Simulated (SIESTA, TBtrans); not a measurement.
# Transport through 3 layers of LiF(001) between Fe (100) leads (relaxed at zero bias, lead layers held)

Aim: how much does the transmission of 3 layers of LiF(001) between Fe (100) leads (relaxed at zero bias, lead layers held) hang on the level of theory, and what does each level cost? The current runs along the third cell vector; the first and last atoms are layers of the leads.

Main program and level: SIESTA 5.4.2 and TBtrans 5.4.2; PBE, numerical atomic orbitals (DZP), PseudoDojo norm-conserving files converted to PSML; other levels are named step by step, in the first sound run; inputs show where later runs differ.

## 1. The structure

The cell holds 23 atoms: 17 Fe, 3 F and 3 Li. Cell: a = 2.866 Å, b = 2.866 Å, c = 31.508 Å, α = 90.0°, β = 90.0°, γ = 90.0°. Regions: left electrode layer, 6 atoms (6 Fe); scattering region, 11 atoms (5 Fe, 3 F and 3 Li); right electrode layer, 6 atoms (6 Fe). The structure's axis is c.

## 2. Relaxing the channel

The cell was put together by a script, and a conductance hangs on how the channel binds, so the channel relaxes first, in a cell of fixed length. The input lists the atoms that are held; the electrode layers are among them, since they must match the electrode run.

RELAX.fdf reads:

```
SystemLabel RELAX
NumberOfAtoms 23
NumberOfSpecies 3
%block ChemicalSpeciesLabel
  1 26 Fe
  2 9 F
  3 3 Li
%endblock ChemicalSpeciesLabel
LatticeConstant 1.0 Ang
%block LatticeVectors
  2.866000 0.000000 0.000000
  0.000000 2.866000 0.000000
  0.000000 0.000000 31.508000
%endblock LatticeVectors
AtomicCoordinatesFormat Ang
%block AtomicCoordinatesAndAtomicSpecies
  0.000000 0.000000 0.716500 1
  1.433000 1.433000 2.149500 1
  0.000000 0.000000 3.582500 1
  1.433000 1.433000 5.015500 1
  0.000000 0.000000 6.448500 1
  1.433000 1.433000 7.881500 1
  0.000000 0.000000 9.314500 1
  1.433000 1.433000 10.747500 1
  1.433000 1.433000 12.997500 2
  0.000000 0.000000 12.997500 3
  0.000000 0.000000 15.037500 2
  1.433000 1.433000 15.037500 3
  1.433000 1.433000 17.077500 2
  0.000000 0.000000 17.077500 3
  1.433000 1.433000 19.327500 1
  0.000000 0.000000 20.760500 1
  1.433000 1.433000 22.193500 1
  0.000000 0.000000 23.626500 1
  1.433000 1.433000 25.059500 1
  0.000000 0.000000 26.492500 1
  1.433000 1.433000 27.925500 1
  0.000000 0.000000 29.358500 1
  1.433000 1.433000 30.791500 1
%endblock AtomicCoordinatesAndAtomicSpecies
%block DM.InitSpin
  1 2.60
  2 2.60
  3 2.60
  4 2.60
  5 2.60
  6 2.60
  7 2.60
  8 2.60
  15 2.60
  16 2.60
  17 2.60
  18 2.60
  19 2.60
  20 2.60
  21 2.60
  22 2.60
  23 2.60
%endblock DM.InitSpin
XC.Functional GGA
XC.Authors PBE
PAO.BasisSize DZP
PAO.EnergyShift 0.01 Ry
PAO.SplitNorm 0.15
Mesh.Cutoff 200 Ry
ElectronicTemperature 1200 K
Spin polarized
MaxSCFIterations 100
SCF.MustConverge false
SCF.DM.Tolerance 0.001
SCF.H.Tolerance 0.01 eV
SCF.Mixer.Method Pulay
SCF.Mixer.Weight 0.1
SCF.Mixer.History 8
WriteMullikenPop 1
PAO.Polarization.NonPerturbative true
%block kgrid.MonkhorstPack
  4 0 0 0.0
  0 4 0 0.0
  0 0 1 0.0
%endblock kgrid.MonkhorstPack
Diag.ParallelOverK true
MD.TypeOfRun Broyden
MD.Steps 14
MD.MaxForceTol 0.1 eV/Ang
MD.MaxDispl 0.15 Ang
Geometry.Must.Converge false
WriteForces true
WriteMDXmol true
%block Geometry.Constraints
  atom [1 -- 6]
  atom [18 -- 23]
%endblock Geometry.Constraints
```

On the command line:

```console
> OMP_NUM_THREADS=1 mpirun -n 4 siesta RELAX.fdf > relax.out
```

The program printed:

```text
[set-up: chosen lines alone; mixer, timer, moment and ruler lines and repeats of a warning are left out throughout]
                           *  WELCOME TO SIESTA  *
reinit: Reading from file RELAX.fdf
reinit: System Label: RELAX
Semicore shell(s) with  8 electrons included in the valence for Fe
Semicore shell(s) with  2 electrons included in the valence for Li
%block PAO.Basis                 # Define Basis set
# WARNING: This information might be incomplete!
Fe                    5                    # Species label, number of l-shells
 n=3   0   1                         # n, l, Nzeta
   2.379
   1.000
 n=4   0   2                         # n, l, Nzeta
   6.575      4.796
   1.000      1.000
 n=3   1   1                         # n, l, Nzeta
   2.635
   1.000
 n=4   1   1                         # n, l, Nzeta
   6.575
   1.000
 n=3   2   2                         # n, l, Nzeta
   4.098      2.575
   1.000      1.000
F                     3                    # Species label, number of l-shells
 n=2   0   2                         # n, l, Nzeta
   3.215      2.050
   1.000      1.000
 n=2   1   2                         # n, l, Nzeta
   3.929      2.489
   1.000      1.000
 n=3   2   1                         # n, l, Nzeta
   3.929
   1.000
Li                    3                    # Species label, number of l-shells
 n=1   0   1                         # n, l, Nzeta
   2.447
   1.000
 n=2   0   2                         # n, l, Nzeta
   8.986      6.783
   1.000      1.000
 n=2   1   1                         # n, l, Nzeta
   8.986
   1.000
%endblock PAO.Basis
siesta: System type = bulk
initatomlists: Number of atoms, orbitals, and projectors:     23   380   369
redata: Spin configuration                          = collinear
redata: Mesh Cutoff                                 =   200.0000 Ry
redata: Max. number of SCF Iter                     =      100
Total number of electrons:   302.000000
siesta: k-grid: Number of k-points = 11
  [ 1 -- 6 ]
  [ 18 -- 23 ]
                        Begin Broyden opt. move =      0
Attempting to read DM from file... Failed...
InitMesh: MESH = 30 x 30 x 270 = 243000
InitMesh: Mesh cutoff (required, used) =   200.000   202.949 Ry
[...]
iscf     Eharris(eV)        E_KS(eV)     FreeEng(eV)     dDmax    Ef(eV) dHmax(eV)
   scf:    1   -60170.652789   -60454.207540   -60455.049621  0.530816 -2.267242 71.459027
   scf:    2     6242.829188   -38777.512476   -38778.124834  1.053827 -4.218448**********
   scf:    3   -36703.865528   -57542.799689   -57543.767590  1.017923 -3.261366536.579011
   scf:    4   -60017.913903   -59889.195660   -59889.963532  0.596608 -3.410065162.404654
   scf:    5   -60581.809013   -60520.236264   -60520.967136  0.284010 -3.950751 41.340271
   scf:    6   -59880.869486   -60342.242380   -60342.942466  0.250412 -4.129789139.506107
   scf:    7   -60494.673296   -60537.945323   -60538.649716  0.237673 -4.302250 38.927352
   scf:    8   -60546.046669   -60558.197638   -60558.973225  0.170232 -4.510154 19.321923
   scf:    9   -60505.170646   -60548.815031   -60549.579700  0.190193 -4.657471 33.054740
   scf:   10   -60570.018288   -60567.732755   -60568.467774  0.141738 -4.819276  7.279411
   scf:   11   -60563.875256   -60568.178372   -60568.881671  0.100023 -4.795258 12.699842
   scf:   12   -60567.301980   -60568.682636   -60569.402396  0.049877 -4.768086 10.579951
[... 252 or more further cycles, with the geometry moves between them ...]
   scf:   19   -60570.564571   -60570.612474   -60571.274804  0.004930 -4.889932  1.169639
   scf:   20   -60570.637807   -60570.639935   -60571.303743  0.004338 -4.889314  0.125695
   scf:   21   -60570.637451   -60570.639566   -60571.303345  0.000760 -4.889825  0.133369
   scf:   22   -60570.639731   -60570.640239   -60571.303777  0.000552 -4.889869  0.142553
   scf:   23   -60570.640337   -60570.640408   -60571.304065  0.000254 -4.889880  0.043053
   scf:   24   -60570.640524   -60570.640474   -60571.304065  0.000108 -4.890027  0.040601
   scf:   25   -60570.640536   -60570.640518   -60571.304079  0.000142 -4.890180  0.027269
   scf:   26   -60570.640584   -60570.640564   -60571.304083  0.000101 -4.890288  0.029287
   scf:   27   -60570.640619   -60570.640612   -60571.304077  0.000179 -4.890444  0.034965
   scf:   28   -60570.640613   -60570.640622   -60571.304097  0.000065 -4.890438  0.010617
   scf:   29   -60570.640791   -60570.640710   -60571.304096  0.000111 -4.890620  0.017756
   scf:   30   -60570.640719   -60570.640718   -60571.304101  0.000040 -4.890638  0.006918
SCF Convergence by DM+H criterion
max |DM_out - DM_in|         :     0.0000399094
max |H_out - H_in|      (eV) :     0.0069178911
SCF cycle converged after 30 iterations
[...]
siesta: E_KS(eV) =           -60570.6407
[...]
Max    0.094014    constrained
[...]
outcoor: Relaxed atomic coordinates (Ang):
[...]
siesta: Final energy (eV):
siesta:  Band Struct. =  -10673.657117
siesta:       Kinetic =   28439.809671
siesta:       Hartree =   57398.422900
siesta:         Edftu =       0.000000
siesta:       Eso     =       0.000000
siesta:    Ext. field =       0.000000
siesta:         Exch. =   -8346.972147
siesta:         Corr. =    -476.952669
siesta:     Bulk bias =       0.000000
siesta:   Exch.-corr. =   -8823.924816
siesta:  Ion-electron = -144958.668095
siesta:       Ion-ion =    7373.719621
siesta:       Ekinion =       0.000000
siesta: D3 dispersion =       0.000000
siesta:         Total =  -60570.640718
siesta:         Fermi =      -4.890638
siesta: Atomic forces (eV/Ang):
siesta:      1    0.000000   -0.000000   -0.015016
siesta:      2    0.000000    0.000000    0.013892
siesta:      3   -0.000000    0.000000   -0.020620
siesta:      4   -0.000000    0.000000    0.027467
siesta:      5    0.000000   -0.000000   -0.137134
siesta:      6    0.000000    0.000000   -0.228689
siesta:      7   -0.000000   -0.000000   -0.094014
siesta:      8    0.000000   -0.000000    0.038462
siesta:      9   -0.000000    0.000000   -0.013290
siesta:     10   -0.000000    0.000000   -0.028742
siesta:     11    0.000000   -0.000000   -0.005408
siesta:     12    0.000000   -0.000000   -0.005921
siesta:     13    0.000000   -0.000000    0.009068
siesta:     14   -0.000000    0.000000    0.021934
siesta:     15    0.000000   -0.000000    0.076278
siesta:     16   -0.000000    0.000000    0.087793
siesta:     17    0.000000   -0.000001   -0.067934
siesta:     18   -0.000000    0.000000    0.332876
siesta:     19   -0.000000    0.000000   -0.023957
siesta:     20   -0.000000    0.000000   -0.020970
siesta:     21    0.000000   -0.000000    0.000145
siesta:     22    0.000000    0.000000    0.014002
siesta:     23   -0.000000   -0.000000   -0.000175
siesta: ----------------------------------------
siesta:    Tot   -0.000000   -0.000001   -0.039952
[...]
WARNING: BASIS_ENTHALPY and BASIS_HARRIS_ENTHALPY files are deprecated. They will be removed in future releases.
[...]
Mulliken Atomic Populations:
Atom #   charge [q] valence [e]      Sz [e]  Species
     1    -0.001106   16.001106    2.305585  Fe
     2     0.000238   15.999762    2.313908  Fe
     3    -0.001676   16.001676    2.303400  Fe
     4     0.001861   15.998139    2.308890  Fe
     5    -0.005272   16.005272    2.305695  Fe
     6     0.030845   15.969155    2.478539  Fe
     7    -0.213351   16.213351    2.347649  Fe
     8     0.338854   15.661146    3.047377  Fe
     9    -0.336841    7.336841    0.020411  F
    10     0.160341    2.839659   -0.039468  Li
    11    -0.390399    7.390399    0.000727  F
    12     0.443160    2.556840    0.010554  Li
    13    -0.337630    7.337630    0.020451  F
    14     0.157849    2.842151   -0.038639  Li
    15     0.337828   15.662172    3.050668  Fe
    16    -0.207314   16.207314    2.366627  Fe
    17     0.030931   15.969069    2.476699  Fe
    18    -0.011550   16.011550    2.279852  Fe
    19     0.003787   15.996213    2.309851  Fe
    20    -0.001439   16.001439    2.301389  Fe
    21     0.001042   15.998958    2.315898  Fe
    22    -0.001629   16.001629    2.307041  Fe
    23     0.001471   15.998529    2.311947  Fe
-------------------------------------------
 Total     0.000000               41.105053
[...]
Job completed
Job completed
```

The job ended after 26 min (4 MPI ranks of Intel Xeon Platinum 8259CL at 2.50GHz (Skylake/Cascade Lake), shared host; peak memory 1.1 GiB).

The steps of the relaxation:

```
step  energy less that of the first step (eV)
   1                                   0.0000
   2                                  -0.0380
   3                                  -0.0818
   4                                  -0.0929
   5                                  -0.0948
   6                                  -0.1022
   7                                  -0.1019
   8                                  -0.1028
   9                                  -0.1029
```

The atoms that moved most (Å):

```
atom     dx     dy      dz  length
 Fe8  0.000  0.000  -0.100   0.100
Fe15  0.000  0.000   0.094   0.094
Fe17  0.000  0.000   0.022   0.022
Li10  0.000  0.000  -0.021   0.021
Li14  0.000  0.000   0.020   0.020
 F13  0.000  0.000  -0.015   0.015
  F9  0.000  0.000   0.006   0.006
```

Final coordinates:

```xyz
23
Lattice="2.8660 0.0000 0.0000 0.0000 2.8660 0.0000 0.0000 0.0000 31.5080" Properties=species:S:1:pos:R:3 pbc="T T T"
Fe    0.0000    0.0000    0.7165
Fe    1.4330    1.4330    2.1495
Fe    0.0000    0.0000    3.5825
Fe    1.4330    1.4330    5.0155
Fe    0.0000    0.0000    6.4485
Fe    1.4330    1.4330    7.8815
Fe    0.0000    0.0000    9.3118
Fe    1.4330    1.4330   10.6474
F     1.4330    1.4330   13.0034
Li    0.0000    0.0000   12.9765
F     0.0000    0.0000   15.0358
Li    1.4330    1.4330   15.0370
F     1.4330    1.4330   17.0621
Li    0.0000    0.0000   17.0979
Fe    1.4330    1.4330   19.4216
Fe    0.0000    0.0000   20.7637
Fe    1.4330    1.4330   22.2153
Fe    0.0000    0.0000   23.6265
Fe    1.4330    1.4330   25.0595
Fe    0.0000    0.0000   26.4925
Fe    1.4330    1.4330   27.9255
Fe    0.0000    0.0000   29.3585
Fe    1.4330    1.4330   30.7915
```

This step gave:

* free energy: -60571.3041 eV
* Fermi energy: -4.891 eV
* orbitals: 380
* largest force component on a free atom: 0.09401 eV/Å
* geometry steps: 10

Mulliken moment by atom:

```
atom  Mulliken moment (μB)
 Fe1                  2.31
 Fe2                  2.31
 Fe3                  2.30
 Fe4                  2.31
 Fe5                  2.31
 Fe6                  2.48
 Fe7                  2.35
 Fe8                  3.05
  F9                  0.02
Li10                 -0.04
 F11                  0.00
Li12                  0.01
 F13                  0.02
Li14                 -0.04
Fe15                  3.05
Fe16                  2.37
Fe17                  2.48
Fe18                  2.28
Fe19                  2.31
Fe20                  2.30
Fe21                  2.31
Fe22                  2.31
Fe23                  2.31
```

The path lists 9 of the run's 10 geometries; the energy of the last one is missing from the table. From the first geometry to the last the energy changes by -0.101 eV.

(Continued in part 2 of 4.)

[Logs are printed without paths, hosts, clocks, repeated set-up lines and the standing remarks that a program may print on its own settings, such as how far it seeks lower states.]

[Hosts, paths, dates, database ids (printed as entryN), source tags and the programs' standing remarks are cut or masked in the printed files.]

[The hand estimate by Mott's formula is printed only where it lies within 25 % of the full integral.]
